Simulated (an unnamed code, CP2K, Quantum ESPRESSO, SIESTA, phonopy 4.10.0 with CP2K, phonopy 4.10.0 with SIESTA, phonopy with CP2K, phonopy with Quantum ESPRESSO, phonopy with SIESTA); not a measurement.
# Al3Os (Pm-3m): modes at Γ in several programs, part 2 of 2

Wanted: relaxed cell and Γ modes of Al3Os (Pm-3m), from more than one program.

Quantum ESPRESSO 7.5; DFT PBEsol, plane waves, GBRV ultrasoft pseudopotentials (first level; the others are named where they enter).

So far, highest optical zone-centre mode (no LO-TO term) (cm⁻¹): step 5 (force constants by phonopy, Quantum ESPRESSO PBEsol (own …) 374.

The structure was built from a prototype and need not be the compound's stable phase.

### Step 7. From forces to phonons, CP2K PBEsol DZVP-MOLOPT-SR-GTH

Level of this step: DFT PBEsol, Gaussian and plane waves, DZVP-MOLOPT-SR-GTH basis, GTH pseudopotentials (phonopy 4.10.0 with CP2K).

The input, phonons.py:

```python
import numpy as np
import phonopy

ph = phonopy.load('phonopy_disp.yaml', produce_fc=False, is_nac=False)
f = np.load('forces.npy')
ph.forces = f - f.mean(axis=1, keepdims=True)
ph.produce_force_constants()
ph.symmetrize_force_constants()
ph.run_qpoints([[0, 0, 0]])
print('THz', np.round(ph.qpoints.frequencies[0], 3))
ph.set_irreps([0, 0, 0], degeneracy_tolerance=0.05)
ph.show_irreps()
```

On the command line:

```sh
python phonons.py
```

What it wrote:

```text
THz [-0.    -0.    -0.     4.53   4.53   4.53   7.272  7.272  7.272 11.238
 11.238 11.238]

-------------------------------
  Irreducible representations
-------------------------------
q-point: [0. 0. 0.]
Point group: m-3m
Point group at q-point: m-3m

Original rotation matrices:

     1         2         3         4         5         6
 --------  --------  --------  --------  --------  --------
  1  0  0  -1  0  0   0 -1  0   0  1  0  -1  0  0   1  0  0
  0  1  0   0 -1  0   1  0  0  -1  0  0   0 -1  0   0  1  0
  0  0  1   0  0 -1   0  0  1   0  0 -1   0  0  1   0  0 -1

     7         8         9        10        11        12
 --------  --------  --------  --------  --------  --------
  0  1  0   0 -1  0   1  0  0  -1  0  0   0 -1  0   0  1  0
 -1  0  0   1  0  0   0 -1  0   0  1  0  -1  0  0   1  0  0
  0  0  1   0  0 -1   0  0 -1   0  0  1   0  0 -1   0  0  1

    13        14        15        16        17        18
 --------  --------  --------  --------  --------  --------
 -1  0  0   1  0  0   0  1  0   0 -1  0   0  0  1   0  0 -1
  0  1  0   0 -1  0   1  0  0  -1  0  0   1  0  0  -1  0  0
  0  0 -1   0  0  1   0  0 -1   0  0  1   0  1  0   0 -1  0

    19        20        21        22        23        24
 --------  --------  --------  --------  --------  --------
  0  0  1   0  0 -1   0  0  1   0  0 -1   0  0  1   0  0 -1
  0 -1  0   0  1  0  -1  0  0   1  0  0   0  1  0   0 -1  0
  1  0  0  -1  0  0   0 -1  0   0  1  0  -1  0  0   1  0  0

    25        26        27        28        29        30
 --------  --------  --------  --------  --------  --------
  0  0 -1   0  0  1   0  0 -1   0  0  1   0  0 -1   0  0  1
  1  0  0  -1  0  0   0 -1  0   0  1  0  -1  0  0   1  0  0
  0 -1  0   0  1  0  -1  0  0   1  0  0   0  1  0   0 -1  0

    31        32        33        34        35        36
 --------  --------  --------  --------  --------  --------
  0  0 -1   0  0  1   0  1  0   0 -1  0   1  0  0  -1  0  0
[...]
37        38        39        40        41        42
 --------  --------  --------  --------  --------  --------
[...]
43        44        45        46        47        48
 --------  --------  --------  --------  --------  --------
[...]
Transformation matrix:

 1.000  0.000  0.000
 0.000  1.000  0.000
 0.000  0.000  1.000

Rotation matrices after transformation matrix:

     E         i        C4        S4       C4^2       sgh
 --------  --------  --------  --------  --------  --------
[...]
C4        S4       C4^2       sgh       C2        sgd
 --------  --------  --------  --------  --------  --------
[...]
C4^2       sgh       C2        sgd       C3        S6
 --------  --------  --------  --------  --------  --------
[...]
C2        sgd       C3        S6        C4        S4
 --------  --------  --------  --------  --------  --------
[...]
C3        S6        C2        sgd       C3        S6
 --------  --------  --------  --------  --------  --------
[...]
C4        S4        C3        S6        C4        S4
 --------  --------  --------  --------  --------  --------
[...]
0  1  0   0 -1  0   0  0  1   0  0 -1   0  0  1   0  0 -1
  1  0  0  -1  0  0   1  0  0  -1  0  0   0 -1  0   0  1  0

    C3        S6        C2        sgd       C3        S6
 --------  --------  --------  --------  --------  --------
  0 -1  0   0  1  0  -1  0  0   1  0  0   0 -1  0   0  1  0
  0  0  1   0  0 -1   0  0  1   0  0 -1   0  0 -1   0  0  1
 -1  0  0   1  0  0   0  1  0   0 -1  0   1  0  0  -1  0  0

    C2        sgd       C3        S6        C4        S4
 --------  --------  --------  --------  --------  --------
 -1  0  0   1  0  0   0  1  0   0 -1  0   1  0  0  -1  0  0
  0  0 -1   0  0  1   0  0 -1   0  0  1   0  0 -1   0  0  1
  0 -1  0   0  1  0  -1  0  0   1  0  0   0  1  0   0 -1  0

Character table:

  1 (  -0.000): T1u
    ( 3,   0.0) ( 3, 180.0) ( 1,   0.0) ( 1, 180.0) ( 1, 180.0) ( 1,   0.0)
    ( 1,   0.0) ( 1, 180.0) ( 1, 180.0) ( 1,   0.0) ( 1, 180.0) ( 1,   0.0)
    ( 1, 180.0) ( 1,   0.0) ( 1, 180.0) ( 1,   0.0) ( 0,   0.0) ( 0,   0.0)
    ( 1, 180.0) ( 1,   0.0) ( 0,   0.0) ( 0,   0.0) ( 1,   0.0) ( 1, 180.0)
    ( 0,   0.0) ( 0,   0.0) ( 1, 180.0) ( 1,   0.0) ( 0,   0.0) ( 0,   0.0)
    ( 1,   0.0) ( 1, 180.0) ( 0,   0.0) ( 0,   0.0) ( 1,   0.0) ( 1, 180.0)
    ( 0,   0.0) ( 0,   0.0) ( 1, 180.0) ( 1,   0.0) ( 0,   0.0) ( 0,   0.0)
    ( 1, 180.0) ( 1,   0.0) ( 0,   0.0) ( 0,   0.0) ( 1,   0.0) ( 1, 180.0)

  4 (   4.530): T1u
    ( 3,   0.0) ( 3, 180.0) ( 1,   0.0) ( 1, 180.0) ( 1, 180.0) ( 1,   0.0)
    ( 1,   0.0) ( 1, 180.0) ( 1, 180.0) ( 1,   0.0) ( 1, 180.0) ( 1,   0.0)
    ( 1, 180.0) ( 1,   0.0) ( 1, 180.0) ( 1,   0.0) ( 0,   0.0) ( 0,   0.0)
    ( 1, 180.0) ( 1,   0.0) ( 0,   0.0) ( 0,   0.0) ( 1,   0.0) ( 1, 180.0)
    ( 0,   0.0) ( 0,   0.0) ( 1, 180.0) ( 1,   0.0) ( 0,   0.0) ( 0,   0.0)
    ( 1,   0.0) ( 1, 180.0) ( 0,   0.0) ( 0,   0.0) ( 1,   0.0) ( 1, 180.0)
    ( 0,   0.0) ( 0,   0.0) ( 1, 180.0) ( 1,   0.0) ( 0,   0.0) ( 0,   0.0)
    ( 1, 180.0) ( 1,   0.0) ( 0,   0.0) ( 0,   0.0) ( 1,   0.0) ( 1, 180.0)

  7 (   7.272): T2u
[...]
10 (  11.238): T1u
    ( 3,   0.0) ( 3, 180.0) ( 1,   0.0) ( 1, 180.0) ( 1, 180.0) ( 1,   0.0)
    ( 1,   0.0) ( 1, 180.0) ( 1, 180.0) ( 1,   0.0) ( 1, 180.0) ( 1,   0.0)
    ( 1, 180.0) ( 1,   0.0) ( 1, 180.0) ( 1,   0.0) ( 0,   0.0) ( 0,   0.0)
    ( 1, 180.0) ( 1,   0.0) ( 0,   0.0) ( 0,   0.0) ( 1,   0.0) ( 1, 180.0)
    ( 0,   0.0) ( 0,   0.0) ( 1, 180.0) ( 1,   0.0) ( 0,   0.0) ( 0,   0.0)
    ( 1,   0.0) ( 1, 180.0) ( 0,   0.0) ( 0,   0.0) ( 1,   0.0) ( 1, 180.0)
    ( 0,   0.0) ( 0,   0.0) ( 1, 180.0) ( 1,   0.0) ( 0,   0.0) ( 0,   0.0)
    ( 1, 180.0) ( 1,   0.0) ( 0,   0.0) ( 0,   0.0) ( 1,   0.0) ( 1, 180.0)
```

Worked out from the results:

```
highest optical zone-centre mode (no LO-TO term) : 374.9 cm⁻¹
lowest optical zone-centre mode                  : 151.1 cm⁻¹
```

No LO-TO term; unit eigenvectors of the mass-weighted matrix. The modes at Γ (shares of kinetic energy by element, %):

```
mode  frequency (cm⁻¹)  symmetry  Os %  Al %
   1               0.0       T1u    70    30
   2               0.0       T1u    70    30
   3               0.0       T1u    70    30
   4             151.1       T1u    30    70
   5             151.1       T1u    30    70
   6             151.1       T1u    30    70
   7             242.6       T2u     0   100
   8             242.6       T2u     0   100
   9             242.6       T2u     0   100
  10             374.9       T1u     0   100
  11             374.9       T1u     0   100
  12             374.9       T1u     0   100
```

The highest optical mode goes from 373.8 cm⁻¹ in the first level to 374.9 cm⁻¹ in the same cell.

### Step 8. The two compared: Quantum ESPRESSO PBEsol GBRV ultrasoft 40 (own cell) and CP2K PBEsol DZVP-MOLOPT-SR-GTH 800

Both runs label their modes, so like is set beside like.

Numbers from this step:

```
root-mean-square difference : 3.19 cm⁻¹
largest difference          : 5.38 cm⁻¹
```

Optical modes, paired by symmetry label. Frequencies side by side, by row:

| q (reciprocal lattice) | mode | Quantum ESPRESSO PBEsol GBRV ultrasoft 40 (own cell) (cm⁻¹) | CP2K PBEsol DZVP-MOLOPT-SR-GTH 800 (cm⁻¹) |
| --- | --- | --- | --- |
| 0 0 0 | 4 | 150.5 | 151.1 |
| 0 0 0 | 5 | 150.5 | 151.1 |
| 0 0 0 | 6 | 150.5 | 151.1 |
| 0 0 0 | 7 | 247.9 | 242.6 |
| 0 0 0 | 8 | 247.9 | 242.6 |
| 0 0 0 | 9 | 247.9 | 242.6 |
| 0 0 0 | 10 | 373.8 | 374.9 |
| 0 0 0 | 11 | 373.8 | 374.9 |
| 0 0 0 | 12 | 373.8 | 374.9 |

The largest difference on the solved modes is 5.4 cm⁻¹, 1.4 % of the first level's highest frequency, on a mode that goes from 248 to 243 cm⁻¹.

### Step 9. Forces on displaced atoms, SIESTA PBEsol SZP

Strictly confined atomic orbitals (SZP) keep the basis small; forces then carry an error of the basis and a ripple from the real-space grid.

This step: DFT PBEsol, numerical atomic orbitals (SZP), PseudoDojo norm-conserving pseudopotentials converted to PSML (SIESTA 5.4.2).

The input, forces.py:

```python
import os
import numpy as np
from ase.io import read, write
from ase.units import Rydberg
from ase.calculators.siesta import Siesta
from ase.calculators.siesta.parameters import Species
from glob import glob

def calculator(label):
    return Siesta(label='siesta', directory=label, command='mpirun -n 4 siesta < PREFIX.fdf > PREFIX.out', xc='PBEsol', basis_set='SZP',
                  energy_shift=0.01 * Rydberg, mesh_cutoff=800 * Rydberg, spin='non-polarized', pseudo_path=os.path.abspath('pseudo'), symlink_pseudos=True,
                  species=[Species(symbol=e, basis_set='SZP', pseudopotential=e + '.psml') for e in ['Os', 'Al']],
                  fdf_arguments={'kgrid.MonkhorstPack': ['12 0 0 0.0', '0 12 0 0.0', '0 0 12 0.0'], 'SCF.DM.Tolerance': 1e-6, 'MaxSCFIterations': 200, 'SCF.MustConverge': True,
                                 'ElectronicTemperature': '0.1 eV', 'SCF.Mixer.Weight': 0.2, 'SCF.Mixer.History': 8, 'Diag.ParallelOverK': True,
                                 'Grid.CellSampling': ['0.5 0.5 0.0', '0.5 0.0 0.5', '0.0 0.5 0.5']})

forces = []
for name in sorted(glob('POSCAR-*')):
    atoms = read(name, format='vasp')
    atoms.calc = calculator(name.replace('POSCAR', 'disp'))
    forces.append(atoms.get_forces())
    print(name, 'energy', round(atoms.get_potential_energy(), 6), 'eV  largest force', round(float(abs(forces[-1]).max()), 5), 'eV/A', flush=True)
np.save('forces.npy', np.array(forces))
```

The input, POSCAR:

```
Os Al
 1.0000000000000000
     3.8425206999999997    0.0000000000000000    0.0000000000000000
     0.0000000000000000    3.8425206999999997    0.0000000000000000
     0.0000000000000000    0.0000000000000000    3.8425206999999997
 Os  Al 
   1   3
Direct
  0.0000000000000000  0.0000000000000000  0.0000000000000000
  0.0000000000000000  0.5000000000000000  0.5000000000000000
  0.5000000000000000  0.0000000000000000  0.5000000000000000
  0.5000000000000000  0.5000000000000000  0.0000000000000000
```

The input, displace.py:

```python
import phonopy
from phonopy.interface.calculator import read_crystal_structure, write_supercells_with_displacements

cell, info = read_crystal_structure('POSCAR', interface_mode='vasp')
ph = phonopy.Phonopy(cell, supercell_matrix=[1, 1, 1], primitive_matrix='P')
ph.generate_displacements(distance=0.01)
write_supercells_with_displacements('vasp', ph.supercell, ph.supercells_with_displacements)
ph.save('phonopy_disp.yaml')
print(len(ph.supercells_with_displacements), 'displaced supercells of', len(ph.supercell), 'atoms')
```

On the command line:

```sh
python displace.py
python forces.py
```

What it wrote:

```text
POSCAR-001 energy -2940.815093 eV  largest force 0.05391 eV/A
POSCAR-002 energy -2940.814876 eV  largest force 0.08434 eV/A
```

Worked out from the results:

* net force left over, by displaced cell: 2.00e-4, 1.10e-4 eV/Å

The largest force components lie between 0.054 and 0.084 eV/Å.

### Step 10. Force constants by phonopy, SIESTA PBEsol SZP

phonons.py is that of step 7.

On the command line:

```sh
python phonons.py
```

What it wrote:

```text
THz [-0.    -0.     0.     4.747  4.747  4.747  7.591  7.591  7.591 12.885
 12.885 12.885]

-------------------------------
  Irreducible representations
-------------------------------
q-point: [0. 0. 0.]
Point group: m-3m
Point group at q-point: m-3m

Original rotation matrices:

     1         2         3         4         5         6
 --------  --------  --------  --------  --------  --------
  1  0  0  -1  0  0   0 -1  0   0  1  0  -1  0  0   1  0  0
  0  1  0   0 -1  0   1  0  0  -1  0  0   0 -1  0   0  1  0
  0  0  1   0  0 -1   0  0  1   0  0 -1   0  0  1   0  0 -1

     7         8         9        10        11        12
 --------  --------  --------  --------  --------  --------
[...]
13        14        15        16        17        18
 --------  --------  --------  --------  --------  --------
[...]
37        38        39        40        41        42
[...]
43        44        45        46        47        48
[...]
Transformation matrix:

 1.000  0.000  0.000
 0.000  1.000  0.000
 0.000  0.000  1.000
[...]
C4^2       sgh       C2        sgd       C3        S6
[...]
C2        sgd       C3        S6        C4        S4
[...]
C3        S6        C2        sgd       C3        S6
[...]
C4        S4        C3        S6        C4        S4
[...]
C3        S6        C2        sgd       C3        S6
 --------  --------  --------  --------  --------  --------
[...]
C2        sgd       C3        S6        C4        S4
 --------  --------  --------  --------  --------  --------
[...]
0  0 -1   0  0  1   0  0 -1   0  0  1   0  0 -1   0  0  1
  0 -1  0   0  1  0  -1  0  0   1  0  0   0  1  0   0 -1  0

Character table:

  1 (  -0.000): T1u
    ( 3,   0.0) ( 3, 180.0) ( 1,   0.0) ( 1, 180.0) ( 1, 180.0) ( 1,   0.0)
    ( 1,   0.0) ( 1, 180.0) ( 1, 180.0) ( 1,   0.0) ( 1, 180.0) ( 1,   0.0)
    ( 1, 180.0) ( 1,   0.0) ( 1, 180.0) ( 1,   0.0) ( 0,   0.0) ( 0,   0.0)
[...]
4 (   4.747): T1u
[...]
7 (   7.591): T2u
[...]
10 (  12.885): T1u
[...]
( 0,   0.0) ( 0,   0.0) ( 1, 180.0) ( 1,   0.0) ( 0,   0.0) ( 0,   0.0)
    ( 1, 180.0) ( 1,   0.0) ( 0,   0.0) ( 0,   0.0) ( 1,   0.0) ( 1, 180.0)
```

Numbers from this step:

```yaml
highest_optical_zone_centre_mode_no_lo_to_term: 429.8 cm⁻¹
lowest_optical_zone_centre_mode: 158.3 cm⁻¹
```

No LO-TO term; unit eigenvectors of the mass-weighted matrix. Modes at Γ, with each element's share of the kinetic energy:

```
mode  frequency (cm⁻¹)  symmetry  Os %  Al %
   1               0.0       T1u    70    30
   2               0.0       T1u    70    30
   3               0.0       T1u    70    30
   4             158.3       T1u    30    70
   5             158.3       T1u    30    70
   6             158.3       T1u    30    70
   7             253.2       T2u     0   100
   8             253.2       T2u     0   100
   9             253.2       T2u     0   100
  10             429.8       T1u     0   100
  11             429.8       T1u     0   100
  12             429.8       T1u     0   100
```

The highest optical mode goes from 374 cm⁻¹ in the first level to 430 cm⁻¹ in the same cell.

### Step 11. Side by side: Quantum ESPRESSO PBEsol GBRV ultrasoft 40 (own cell) and SIESTA PBEsol SZP

Worked out from the results:

| Item | Value |
| --- | --- |
| root-mean-square difference | 32.79 cm⁻¹ |
| largest difference | 56.01 cm⁻¹ |

Optical modes, paired by symmetry label. Frequencies side by side, by row:

```
q (reciprocal lattice)  mode  Quantum ESPRESSO PBEsol GBRV ultrasoft 40 (own cell) (cm⁻¹)  SIESTA PBEsol SZP (cm⁻¹)
                 0 0 0     4                                                        150.5                     158.3
                 0 0 0     5                                                        150.5                     158.3
                 0 0 0     6                                                        150.5                     158.3
                 0 0 0     7                                                        247.9                     253.2
                 0 0 0     8                                                        247.9                     253.2
                 0 0 0     9                                                        247.9                     253.2
                 0 0 0    10                                                        373.8                     429.8
                 0 0 0    11                                                        373.8                     429.8
                 0 0 0    12                                                        373.8                     429.8
```

The largest difference on the solved modes is 56.0 cm⁻¹, 15 % of the first level's highest frequency, on a mode that goes from 374 to 430 cm⁻¹. With one functional a miss of this size is no scatter between programs: it points to the atomic-orbital basis or the pseudopotentials of the second run.

### Step 12. The ladder

Results are set side by side.

Optical modes at the zone centre, no LO-TO term. Levels:

```
                                               level  volume (Å³/atom)  highest (cm⁻¹)  median (cm⁻¹)  lowest optical (cm⁻¹)  imaginary modes
Quantum ESPRESSO PBEsol GBRV ultrasoft 40 (own cell)             14.18           373.8          247.9                  150.5                0
                  CP2K PBEsol DZVP-MOLOPT-SR-GTH 800             14.18           374.9          242.6                  151.1                0
                                   SIESTA PBEsol SZP             14.18           429.8          253.2                  158.3                0
```

The highest mode spans 373.8 to 429.8 cm⁻¹ over the rows.

### Step 13. Summary of results

```json
{
 "space group after relaxation": "Pm-3m",
 "highest and lowest optical mode, Quantum ESPRESSO PBEsol GBRV ultrasoft 40 (own cell)": "374 and 150 cm⁻¹",
 "highest and lowest optical mode, CP2K PBEsol DZVP-MOLOPT-SR-GTH 800": "375 and 151 cm⁻¹",
 "highest and lowest optical mode, SIESTA PBEsol SZP": "430 and 158 cm⁻¹",
 "highest optical zone-centre mode (no LO-TO term) (first level)": "373.8 cm⁻¹"
}
```

**Reading.** With Quantum ESPRESSO PBEsol the optical modes of Al3Os at the zone centre run from 150 to 374 cm⁻¹, so it is stable at Γ. In the first level's cell, CP2K PBEsol DZVP-MOLOPT-SR-GTH 800 misses Quantum ESPRESSO PBEsol GBRV ultrasoft 40 by 0.85 %, and SIESTA PBEsol SZP, the farthest, misses it by 8.8 % of its highest frequency (root mean square). CP2K PBEsol DZVP-MOLOPT-SR-GTH 800 and SIESTA PBEsol SZP stand 8.7 % apart by the same measure. The levels ran on unlike k meshes (10×10×10 and 12×12×12), which enters the differences in a metal. No row of the table has an imaginary mode at the zone centre; other wavevectors were not solved. These are harmonic frequencies at zero temperature: anharmonic shifts and linewidths and thermal expansion are left out. Spin-orbit coupling is left out, which can matter for the heavy elements here. In a metal the frequencies hang on the k mesh and the smearing, most of all near Kohn anomalies. The runs are without spin polarisation, although the cell has an odd electron count or an open d or f shell, so a magnetic state was not tested. The unnamed code's run uses PAW files made for PBE under another functional. The structure is a hypothetical one, built on a prototype. The electrons are smeared by 0.0999611 and 0.1 eV in the forces, which acts like an electron temperature; in a metal or semimetal, modes can move by several per cent with it and with the k mesh.

[Host names and launcher messages were left out of these logs when they were recorded.]

[Logs are printed without paths, hosts, clocks, repeated set-up lines and the standing remarks that a program may print on its own settings, such as how far it seeks lower states.]

[Hosts, paths, dates, database ids (printed as entryN), source tags and the programs' standing remarks are cut or masked in the printed files.]
